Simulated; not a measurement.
## Photoemission of C(111) with Li

Wanted: the XPS lines and the band structure of C(111) with Li.

Program: an electronic-structure code. Level of theory: DFT, PBE, plane-wave PAW, scalar-relativistic; PAW set soft_1. Results are calculated unless marked as measured.

### Step 1. Starting point

The cell holds 32 atoms: 4 Li, 24 C and 4 H. Cell: a = 5.044 Å, b = 5.044 Å, c = 21.734 Å, α = 90.0°, β = 90.0°, γ = 60.0°. It derives from C. How the cell was made: terminated face; group: Li; share of top atoms: 1; rest: H; oxygen in back bonds: 0; lower face: H. Regions: ad, 4 atoms (4 Li); L1, 4 atoms (4 C); L2, 4 atoms (4 C); L3, 4 atoms (4 C); mid, 4 atoms (4 C); rest, 12 atoms (8 C and 4 H). Vacuum lies along c.

### Step 2. Relaxing the atoms

The cut or typed positions aren't at rest, and spectra shift with geometry, so the relaxation comes first. 12 atoms are held to stand for the bulk. A dipole correction cancels the field between unlike faces.

Contents of input.yaml:

```yaml
crystal:
  lattice:
    - [5.044499777, 0.0, 0.0]
    - [2.5222498885, 4.3686649563, 0.0]
    - [0.0, 0.0, 21.7336689229]
  atoms:
    - { symbol: Li, position: [0.0, 0.0, 0.677919084] }
    - { symbol: Li, position: [0.5, 0.0, 0.677919084] }
    - { symbol: Li, position: [0.0, 0.5, 0.677919084] }
    - { symbol: Li, position: [0.5, 0.5, 0.677919084] }
    - { symbol: C, position: [0.0, 0.0, 0.58635608] }
    - { symbol: C, position: [0.5, 0.0, 0.58635608] }
    - { symbol: C, position: [0.0, 0.5, 0.58635608] }
    - { symbol: C, position: [0.5, 0.5, 0.58635608] }
    - { symbol: C, position: [0.833333333, 0.333333333, 0.562666932] }
    - { symbol: C, position: [0.333333333, 0.333333333, 0.562666932] }
    - { symbol: C, position: [0.833333333, 0.833333333, 0.562666932] }
    - { symbol: C, position: [0.333333333, 0.833333333, 0.562666932] }
    - { symbol: C, position: [0.833333333, 0.333333333, 0.491599488] }
    - { symbol: C, position: [0.333333333, 0.333333333, 0.491599488] }
    - { symbol: C, position: [0.833333333, 0.833333333, 0.491599488] }
    - { symbol: C, position: [0.333333333, 0.833333333, 0.491599488] }
    - { symbol: C, position: [0.166666667, 0.166666667, 0.46791034] }
    - { symbol: C, position: [0.666666667, 0.166666667, 0.46791034] }
    - { symbol: C, position: [0.166666667, 0.666666667, 0.46791034] }
    - { symbol: C, position: [0.666666667, 0.666666667, 0.46791034] }
    - { symbol: C, position: [0.166666667, 0.166666667, 0.396842895] }
    - { symbol: C, position: [0.666666667, 0.166666667, 0.396842895] }
    - { symbol: C, position: [0.166666667, 0.666666667, 0.396842895] }
    - { symbol: C, position: [0.666666667, 0.666666667, 0.396842895] }
    - { symbol: C, position: [0.0, 0.0, 0.373153747] }
    - { symbol: C, position: [0.5, 0.0, 0.373153747] }
    - { symbol: C, position: [0.0, 0.5, 0.373153747] }
    - { symbol: C, position: [0.5, 0.5, 0.373153747] }
    - { symbol: H, position: [0.0, 0.0, 0.322080916] }
    - { symbol: H, position: [0.5, 0.0, 0.322080916] }
    - { symbol: H, position: [0.0, 0.5, 0.322080916] }
    - { symbol: H, position: [0.5, 0.5, 0.322080916] }
kpoints:
  mp_grid: { grid: [6, 6, 1] }
scf:
  occupations: { method: fermi_dirac, width: 0.02 }
  n_extra_bands: 23
hamiltonian:
  xc: pbe
  pseudopotentials: { kind: paw, paw: { folder: soft_1 } }
output:
  forces: true
  write_potential: true
  volumetric_format: []
efield:
  axis: 3
  dipole_correction: true
relax:
  f_tol: 0.03
  max_steps: 70
  constraints: [{ sites: [20, 21, 22, 23, 24, 25, 26, 27, 28, 29, 30, 31] }]
```

Launch:

```
dft run input.yaml --threads 4 --pin off --max-ram 11264MiB --backend cpu --events-out ev --progress --plain --runs-dir out
```

Numbers of over 12 decimals in the logs are rounded to 6 here.

Output:

```text
scf.n_extra_bands = 23 over 56 filled bands (N_el = 112.0): the run solves 79 bands
Engine: dft, aarch64-unknown-linux-gnu
Pseudopotentials: kind: paw
Pseudopotential: Li, paw, valence charge 3, recommended cutoff 420 eV (normal), soft_1/Li.paw
Pseudopotential: C, paw, valence charge 4, recommended cutoff 420 eV (normal), soft_1/C.paw
Pseudopotential: H, paw, valence charge 1, recommended cutoff 420 eV (normal), soft_1/H.paw
Functional definition: PBE
  parameter kappa = 0.804
  parameter beta = 0.066725
  exchange = pbe_x(kappa = kappa, mu = beta*pi^2/3)
  correlation = pbe_c(beta = beta)
Crystal: 32 atoms, lattice volume = 478.961 Å³
Basis set: ecut = 420 eV, 9439 PW (Γ), exchange–correlation on 72×72×300 points (8 copies of the dense FFT grid, shifted against one another)
Bands: 79, of which v1, the nominal top of the filled ones, is band 56 counted from 1 (55 counted from 0)
Symmetry: 24 space group operations
Space group: P3m1 (ITA 156), of the structure as read, at distance tolerance 7.8e-5 Å
k-points: 7 of 36 (time reversal used)
Non-local potential: Li, projectors of the file, l = 0: 3, l = 1: 2, l = 2: 1
Non-local potential: C, projectors of the file, l = 0: 2, l = 1: 2, l = 2: 1
Non-local potential: H, projectors of the file, l = 0: 2, l = 1: 1
PAW form: soft (Blöchl's): semilocal exchange-correlation on the pseudo side does not see the compensation charge
PAW one-centre angular grid: Li, 110 points (default); XC on 96 Gauss nodes
PAW one-centre angular grid: C, 110 points (default); XC on 64 Gauss nodes
PAW one-centre angular grid: H, 110 points (default); XC on 64 Gauss nodes
Initial density: superposition of atomic densities (neutral atoms: chi_scale 0, normalization atom)
Initial wavefunctions: pseudopotential atomic-orbital guess
Functional: x = pbe(κ = 0.804, μ = 0.219515), c = pbe(β = 0.066725)
SCF iter   1: F=—  HF=-6910.388381 eV  |F-HF|=—  |Δ(HF+E_count)|=         —  Δρ=8.69e-2  dr2=6.65e1  ethr=3.10e-3  p=-0.000 e·Å  D=-5.52e-8 V/Å  ΔV_dip=0.00 eV  dr2_dipole=3.74e0  V_vac-E_F(+/−)=8.99/8.99 eV  ⟨swp⟩=12.0  Hψ=3780  notcnv=0  defer=51
efield: sawtooth ramp at fractional position 0.9500 (placed from the atoms, in the widest stretch of the axis that holds none; the zero of the levels goes with the place), width 0.1000; the density the first Hamiltonian is built on has a dipole p = -0.000 e·Å; the dipole correction subtracts the counter field D = -5.52e-8 V/Å, which shifts the + side's vacuum level by +0.00 eV against the − side's; the planar-averaged density in the ramp window peaks in size at 5.6e-5 e/Å³
preconditioner: auto → Resta (q_TF=auto, 2.141 Å⁻¹)  ε∞=2.3  [insulator: Δε(μ)=2.391 eV  Ē_g=15.194 eV  σ=0.020 eV  W_gap=1.00  n_scr=80 (ndim 8)  ℏωp=17.3 eV  f_vac=0.484  D(μ)=0.00/eV (n_scr^D=0)  ε∞_Penn≈2.3  vacuum switching on, ρ_ref=1.7e-2 e/Å³]
SCF iter   2: F=—  HF=-6929.093110 eV  |F-HF|=—  |Δ(HF+E_count)|=    1.87e1  Δρ=6.91e-2  dr2=9.14e2  ethr=3.10e-3  p=1.373 e·Å  D=5.19e-1 V/Å  ΔV_dip=-11.27 eV  dr2_dipole=6.29e2  V_vac-E_F(+/−)=-2.80/8.47 eV  ⟨swp⟩=11.9  Hψ=3917  notcnv=0  defer=112  recentre
preconditioner: auto → LDOS  [insulator: Δε(μ)=0.059 eV  Ē_g=12.876 eV  σ=0.020 eV  W_gap=0.62  n_scr=80 (ndim 8)  ℏωp=17.3 eV  f_vac=0.513  D(μ)=13.75/eV (n_scr^D=92)  ε∞_Penn≈2.8  β→1.0]
SCF iter   3: F=—  HF=-6904.816843 eV  |F-HF|=—  |Δ(HF+E_count)|=    2.43e1  Δρ=6.92e-2  dr2=4.99e1  ethr=3.10e-3  p=-0.073 e·Å  D=-2.78e-2 V/Å  ΔV_dip=0.60 eV  dr2_dipole=3.70e0  V_vac-E_F(+/−)=8.49/7.90 eV  ⟨swp⟩=7.9  Hψ=2245  notcnv=1  defer=102
SCF iter   4: F=—  HF=-6897.896233 eV  |F-HF|=—  |Δ(HF+E_count)|=    6.92e0  Δρ=4.31e-2  dr2=1.58e1  ethr=3.10e-3  p=-0.432 e·Å  D=-1.63e-1 V/Å  ΔV_dip=3.55 eV  dr2_dipole=3.92e0  V_vac-E_F(+/−)=7.19/3.68 eV  ⟨swp⟩=4.9  Hψ=1230  notcnv=0  defer=120
SCF iter   5: F=—  HF=-6895.442310 eV  |F-HF|=—  |Δ(HF+E_count)|=    2.45e0  Δρ=1.69e-2  dr2=9.41e0  ethr=3.10e-3  p=-0.406 e·Å  D=-1.53e-1 V/Å  ΔV_dip=3.33 eV  dr2_dipole=5.51e-1  V_vac-E_F(+/−)=5.51/2.25 eV  ⟨swp⟩=5.7  Hψ=1101  notcnv=0  defer=124
SCF iter   6: F=—  HF=-6894.856248 eV  |F-HF|=—  |Δ(HF+E_count)|=   5.86e-1  Δρ=5.14e-3  dr2=8.96e-1  ethr=3.10e-3  p=-0.179 e·Å  D=-6.75e-2 V/Å  ΔV_dip=1.47 eV  dr2_dipole=4.14e-2  V_vac-E_F(+/−)=4.98/3.52 eV  ⟨swp⟩=5.9  Hψ=844  notcnv=0  defer=112
SCF iter   7: F=—  HF=-6894.759990 eV  |F-HF|=—  |Δ(HF+E_count)|=   9.63e-2  Δρ=1.70e-3  dr2=3.35e-2  ethr=8.00e-4  p=-0.166 e·Å  D=-6.28e-2 V/Å  ΔV_dip=1.37 eV  dr2_dipole=2.10e-3  V_vac-E_F(+/−)=4.44/3.08 eV  ⟨swp⟩=4.3  Hψ=855  notcnv=0  defer=114
SCF iter   8: F=—  HF=-6894.769104 eV  |F-HF|=—  |Δ(HF+E_count)|=   9.11e-3  Δρ=1.57e-3  dr2=7.01e-2  ethr=2.99e-5  p=-0.158 e·Å  D=-5.95e-2 V/Å  ΔV_dip=1.29 eV  dr2_dipole=3.53e-4  V_vac-E_F(+/−)=4.18/2.90 eV  ⟨swp⟩=4.7  Hψ=1008  notcnv=0  defer=117
SCF iter   9: F=—  HF=-6894.766793 eV  |F-HF|=—  |Δ(HF+E_count)|=   2.31e-3  Δρ=9.68e-4  dr2=2.67e-2  ethr=2.99e-5  p=-0.133 e·Å  D=-5.01e-2 V/Å  ΔV_dip=1.09 eV  dr2_dipole=4.23e-5  V_vac-E_F(+/−)=4.01/2.92 eV  ⟨swp⟩=2.9  Hψ=505  notcnv=0  defer=119
SCF iter  10: F=—  HF=-6894.764471 eV  |F-HF|=—  |Δ(HF+E_count)|=   2.32e-3  Δρ=2.09e-4  dr2=1.36e-3  ethr=2.39e-5  p=-0.103 e·Å  D=-3.88e-2 V/Å  ΔV_dip=0.84 eV  dr2_dipole=8.60e-4  V_vac-E_F(+/−)=3.83/2.99 eV  ⟨swp⟩=4.3  Hψ=536  notcnv=0  defer=118
SCF iter  11: F=—  HF=-6894.764653 eV  |F-HF|=—  |Δ(HF+E_count)|=   1.82e-4  Δρ=1.99e-4  dr2=2.00e-3  ethr=1.21e-6  p=-0.094 e·Å  D=-3.53e-2 V/Å  ΔV_dip=0.77 eV  dr2_dipole=3.30e-4  V_vac-E_F(+/−)=3.78/3.01 eV  ⟨swp⟩=4.3  Hψ=892  notcnv=0  defer=116
SCF iter  12: F=—  HF=-6894.764518 eV  |F-HF|=—  |Δ(HF+E_count)|=   1.36e-4  Δρ=8.15e-5  dr2=1.75e-4  ethr=1.21e-6  p=-0.091 e·Å  D=-3.44e-2 V/Å  ΔV_dip=0.75 eV  dr2_dipole=1.41e-5  V_vac-E_F(+/−)=3.75/3.00 eV  ⟨swp⟩=1.6  Hψ=503  notcnv=0  defer=116
SCF iter  13: F=-6894.764495 eV  HF=-6894.764502 eV  |F-HF|=6.82e-6  |Δ(HF+E_count)|=   1.55e-5  Δρ=3.04e-5  dr2=9.94e-6  ethr=2.01e-8  p=-0.091 e·Å  D=-3.43e-2 V/Å  ΔV_dip=0.74 eV  dr2_dipole=1.82e-7  V_vac-E_F(+/−)=3.74/3.00 eV  ⟨swp⟩=10.9  Hψ=4625  notcnv=0
WARN: efield: at this solve's end the planar-averaged density reaches 2.14e-5 e/Å³ inside the ramp window [0.9040, 0.0960] (bound 1e-5 e/Å³); by the running means of the window's planes the mean density over a ramp is at most 2.01e-5 e/Å³, which is held to the bound (the quickstart, § The vacuum guard, A window that rings); the window's nearer edge stands 4.91 Å from this solve's nearest atom along the axis. Its work [...]
[...]
SCF iter   6: F=-6895.542463 eV  HF=-6895.542463 eV  |F-HF|=6.40e-9  |Δ(HF+E_count)|=   6.07e-8  Δρ=5.01e-6  dr2=8.10e-8  ethr=8.93e-11  p=-0.165 e·Å  D=-6.22e-2 V/Å  ΔV_dip=1.35 eV  dr2_dipole=1.41e-10  V_vac-E_F(+/−)=3.91/2.56 eV  ⟨swp⟩=7.9  Hψ=3997  notcnv=0
WARN: efield: at this solve's end the planar-averaged density reaches 2.14e-5 e/Å³ inside the ramp window [0.9040, 0.0960] (bound 1e-5 e/Å³); by the running means of the window's planes the mean density over a ramp is at most 1.80e-5 e/Å³, which is held to the bound (the quickstart, § The vacuum guard, A window that rings); the window's nearer edge stands 4.84 Å from this solve's nearest atom along the axis. Its work [...]
SCF 6 converged in 6 iterations: F = -6895.542463 eV  dr2 = 8.10e-8
relax step   6: F+E_penalty+E_count = -6895.54246287 eV  Δ(F+E_penalty+E_count) = -4.092e-4 eV  max|allowed force component| = 1.168e-2 eV/Å  Δτ_max = 0.0036 Å  (6 SCF iters, accepted)
NSCF: frozen V_eff on 7 k-points
the band table was solved once a step of the walk had ended and its energy, with any forces and stress, was formed, with the checks that follow a solve (3980 applications of the Hamiltonian). They found nothing against the state; the energy, forces and stress were not computed again (output.eigenvalues in the input reference)
WARN: The output density's exchange-correlation potential varies sharply where the density is thin. Do not read a vacuum level from v_tot or v_xc, or from such a field of the output density. On a cell that repeats whose density bears no net charge and no dipole along the vacuum's axis use v_es (v_loc + v_h of the components); under efield.dipole_correction with no amplitude use v_es + v_field, which holds any externa [...]
SCF converged after 6 iterations
Free energy (F): -6895.542463 eV
Harris-Foulkes:  -6895.542463 eV  (|F-HF|=6.40e-9)
Internal energy: -6895.542457 eV  (E = F + TS)
E sigma→0 (E₀):  -6895.542460 eV
Entropy (-TS):   -0.000005 eV (-0.000 meV/atom)
Fermi energy:    2.362846 eV
Dipole field:    D = -0.062183 V/Å  (p = -0.164594 e·Å, saw-weighted, corrected)
Work function:   Φ+ = 3.9083 eV   Φ− = 2.5569 eV
Levels:          The Fermi level and band energies are counted from a zero that moves with the ramp; work functions are not
Vacuum region:   at the solve's end the planar-averaged density reaches 2.14e-5 e/Å³ inside the ramp window [0.9040, 0.0960] (bound 1e-5 e/Å³); by the running means of the window's planes the mean density over a ramp is at most 1.80e-5 e/Å³, which is held to the bound (the quickstart, § The vacuum guard, A window that rings)
--- Per-component energies (eV) ---
  E_band       = -992.874854
  E_kinetic    = 2265.010889
  E_local      = -80308.850356  (includes V_loc(G=0)·N_el)
  E_nonlocal   = 477.094828
  E_hartree    = 39163.857289
  E_xc         = -1210.474153
  E_vxc        = -1498.134057  (∫ρ·V_xc dr)
  E_paw        = -2496.827388  (= ΣΔE_a)
  E_vpaw       = -255.122001  (= ΣTr[D̂ρ^β])
  E_aug_tail   = -0.002658  (compensation charges beyond the density's cutoff)
  E_efield     = 0.005117  (sawtooth field / dipole correction)
  E_vefield    = -0.617146  (∫n·V_field dr)
  E_ewald      = 35214.643974
  E_smearing   = -0.000005  (= −TS)
  E_closure    = 0.000000  (closes the sum)
  Σ components = -6895.542463   (vs F -6895.542463, Δ=0.00e0)
--- Forces (eV/Å), atoms counted from 1 ---
  atom   1  Li    -0.00000000     0.00000000     0.00123865
  atom   2  Li    -0.00000000     0.00000000     0.00123865
  atom   3  Li    -0.00000000     0.00000000     0.00123865
  atom   4  Li     0.00000000     0.00000000     0.00123865
  atom   5  C      0.00000000     0.00000000    -0.00375572
  atom   6  C      0.00000000     0.00000000    -0.00375572
  atom   7  C      0.00000000     0.00000000    -0.00375572
  atom   8  C      0.00000000     0.00000000    -0.00375572
  atom   9  C     -0.00000000    -0.00000000    -0.00153147
  atom  10  C     -0.00000000    -0.00000000    -0.00153147
  atom  11  C     -0.00000000    -0.00000000    -0.00153147
  atom  12  C      0.00000000    -0.00000000    -0.00153147
  atom  13  C     -0.00000000     0.00000000     0.00860311
  atom  14  C     -0.00000000     0.00000000     0.00860311
  atom  15  C      0.00000000     0.00000000     0.00860311
  atom  16  C      0.00000000     0.00000000     0.00860311
  atom  17  C     -0.00000000    -0.00000000     0.01167839
  atom  18  C      0.00000000    -0.00000000     0.01167839
  atom  19  C     -0.00000000    -0.00000000     0.01167839
  atom  20  C      0.00000000    -0.00000000     0.01167839
  atom  21  C     -0.00000000     0.00000000    -1.00430365
  atom  22  C     -0.00000000     0.00000000    -1.00430365
  atom  23  C     -0.00000000     0.00000000    -1.00430365
  atom  24  C     -0.00000000     0.00000000    -1.00430365
  atom  25  C      0.00000000    -0.00000000     0.83752775
  atom  26  C      0.00000000    -0.00000000     0.83752775
  atom  27  C      0.00000000    -0.00000000     0.83752775
  atom  28  C      0.00000000    -0.00000000     0.83752775
  atom  29  H      0.00000000     0.00000000     0.15074116
  atom  30  H      0.00000000     0.00000000     0.15074116
  atom  31  H      0.00000000     0.00000000     0.15074116
  atom  32  H      0.00000000     0.00000000     0.15074116
  max |Σ_I F_I| component: 7.93e-4 eV/Å
--- Band table (eV; the first three rows and the last of 7) ---
  k-point 0: bands = [... 52 lower, 1.5183, 2.0776, 2.0776, 2.0776, 2.5325, 3.9811, 3.9811, 3.9811, ... 19 higher]
  k-point 1: bands = [... 52 lower, 1.2558, 2.0440, 2.0987, 2.0987, 2.6377, 3.8106, 4.0715, 4.0715, ... 19 higher]
  k-point 2: bands = [... 52 lower, 1.1735, 1.9004, 2.1235, 2.1235, 2.7935, 3.3666, 4.2544, 4.2544, ... 19 higher]
  k-point 6: bands = [... 52 lower, 1.8719, 1.8719, 1.8719, 2.0802, 3.2079, 3.2079, 3.2079, 6.1178, ... 19 higher]
--- Relaxed structure (6 steps of the walk, 6 accepted, 0 SCFs on fresh bases) ---
  F+E_penalty+E_count = -6895.54246287 eV   max|allowed force component| = 1.168e-2 eV/Å
  atoms:
    - { symbol: Li, position: [2.1635068964504484e-18, 0, 0.681311] }
    - { symbol: Li, position: [0.5, 0, 0.681311] }
    - { symbol: Li, position: [0.0, 0.5, 0.681311] }
    - { symbol: Li, position: [0.500000, 0.5, 0.681311] }
    - { symbol: C, position: [-1.5698803185393832e-18, 0, 0.583895] }
    - { symbol: C, position: [0.5, 0, 0.583895] }
    - { symbol: C, position: [0.0, 0.5, 0.583895] }
    - { symbol: C, position: [0.500000, 0.5, 0.583895] }
    - { symbol: C, position: [0.833333, 0.333333, 0.566178] }
    - { symbol: C, position: [0.333333, 0.333333, 0.566178] }
    - { symbol: C, position: [0.833333, 0.833333, 0.566178] }
    - { symbol: C, position: [0.333333, 0.833333, 0.566178] }
    - { symbol: C, position: [0.833333, 0.333333, 0.490959] }
    - { symbol: C, position: [0.333333, 0.333333, 0.490959] }
    - { symbol: C, position: [0.833333, 0.833333, 0.490959] }
    - { symbol: C, position: [0.333333, 0.833333, 0.490959] }
    - { symbol: C, position: [0.166667, 0.166667, 0.468455] }
    - { symbol: C, position: [0.666667, 0.166667, 0.468455] }
    - { symbol: C, position: [0.166667, 0.666667, 0.468455] }
    - { symbol: C, position: [0.666667, 0.666667, 0.468455] }
    - { symbol: C, position: [0.166667, 0.166667, 0.396842895] }
    - { symbol: C, position: [0.666667, 0.166667, 0.396842895] }
    - { symbol: C, position: [0.166667, 0.666667, 0.396842895] }
    - { symbol: C, position: [0.666667, 0.666667, 0.396842895] }
    - { symbol: C, position: [0.0, 0.0, 0.373154] }
    - { symbol: C, position: [0.5, 0.0, 0.373154] }
    - { symbol: C, position: [0.0, 0.5, 0.373154] }
    - { symbol: C, position: [0.500000, 0.5, 0.373154] }
    - { symbol: H, position: [0.0, 0.0, 0.322080916] }
    - { symbol: H, position: [0.5, 0.0, 0.322080916] }
    - { symbol: H, position: [0.0, 0.5, 0.322080916] }
    - { symbol: H, position: [0.500000, 0.5, 0.322080916] }
```

It took 46 s on 4 threads of Arm Neoverse V1, shared host; peak memory 1.1 GiB.

The steps of the relaxation:

| step | energy less that of the first step (eV) | largest force component (eV/Å) |
| --- | --- | --- |
| 1 | 0.0000 | 2.6647 |
| 2 | -0.5265 | 1.6498 |
| 3 | -0.6828 | 0.6209 |
| 4 | -0.7695 | 0.2915 |
| 5 | -0.7776 | 0.0478 |
| 6 | -0.7780 | 0.0117 |

The run keeps the 24 symmetry operations that it works with, so distortions that break them were not tested.

The atoms that moved most (Å):

| atom | dx | dy | dz | length |
| --- | --- | --- | --- | --- |
| C12 | 0.000 | 0.000 | 0.076 | 0.076 |
| C11 | 0.000 | 0.000 | 0.076 | 0.076 |
| C10 | 0.000 | 0.000 | 0.076 | 0.076 |
| C9 | 0.000 | 0.000 | 0.076 | 0.076 |
| Li1 | 0.000 | 0.000 | 0.074 | 0.074 |
| Li2 | 0.000 | 0.000 | 0.074 | 0.074 |
| Li3 | 0.000 | 0.000 | 0.074 | 0.074 |
| Li4 | 0.000 | 0.000 | 0.074 | 0.074 |

Final coordinates:

```cif
data_structure
_symmetry_space_group_name_H-M 'P 1'
_symmetry_Int_Tables_number 1
_cell_length_a 5.0445
_cell_length_b 5.0445
_cell_length_c 21.7337
_cell_angle_alpha 90.000
_cell_angle_beta 90.000
_cell_angle_gamma 60.000
_cell_volume 478.96
loop_
_atom_site_label
_atom_site_type_symbol
_atom_site_fract_x
_atom_site_fract_y
_atom_site_fract_z
_atom_site_occupancy
Li1 Li 0.00000 0.00000 0.68131 1
Li2 Li 0.50000 0.00000 0.68131 1
Li3 Li 0.00000 0.50000 0.68131 1
Li4 Li 0.50000 0.50000 0.68131 1
C5 C 0.00000 0.00000 0.58389 1
C6 C 0.50000 0.00000 0.58389 1
C7 C 0.00000 0.50000 0.58389 1
C8 C 0.50000 0.50000 0.58389 1
C9 C 0.83333 0.33333 0.56618 1
C10 C 0.33333 0.33333 0.56618 1
C11 C 0.83333 0.83333 0.56618 1
C12 C 0.33333 0.83333 0.56618 1
C13 C 0.83333 0.33333 0.49096 1
C14 C 0.33333 0.33333 0.49096 1
C15 C 0.83333 0.83333 0.49096 1
C16 C 0.33333 0.83333 0.49096 1
C17 C 0.16667 0.16667 0.46845 1
C18 C 0.66667 0.16667 0.46845 1
C19 C 0.16667 0.66667 0.46845 1
C20 C 0.66667 0.66667 0.46845 1
C21 C 0.16667 0.16667 0.39684 1
C22 C 0.66667 0.16667 0.39684 1
C23 C 0.16667 0.66667 0.39684 1
C24 C 0.66667 0.66667 0.39684 1
C25 C 0.00000 0.00000 0.37315 1
C26 C 0.50000 0.00000 0.37315 1
C27 C 0.00000 0.50000 0.37315 1
C28 C 0.50000 0.50000 0.37315 1
H29 H 0.00000 0.00000 0.32208 1
H30 H 0.50000 0.00000 0.32208 1
H31 H 0.00000 0.50000 0.32208 1
H32 H 0.50000 0.50000 0.32208 1
```

This step gave:

| Property | Result |
| --- | --- |
| free energy | -6895.5425 eV |
| Fermi energy | 2.363 eV |
| symmetry operations | 24 |
| gap on the k-mesh | 0.4036 eV |
| ionisation potential, upper face | 4.142 eV |
| upper vacuum level less the lowest empty level (Kohn–Sham affinity) | 3.738 eV |
| ionisation potential, lower face | 2.791 eV |

The relaxation ends 24 meV an atom lower, with a largest force component of 0.012 eV/Å on the free atoms.

[end of part 1 of 4]

[Logs are printed without paths, hosts, clocks, repeated set-up lines and the standing remarks that a program may print on its own settings, such as how far it seeks lower states.]

[Hosts, paths, dates, database ids (printed as entryN), source tags and the programs' standing remarks are cut or masked in the printed files.]

[Maps of the electrostatic potential energy from the program leave out the sawtooth potential of an applied field or a dipole correction, so their vacuum need not be flat; work functions include it.]
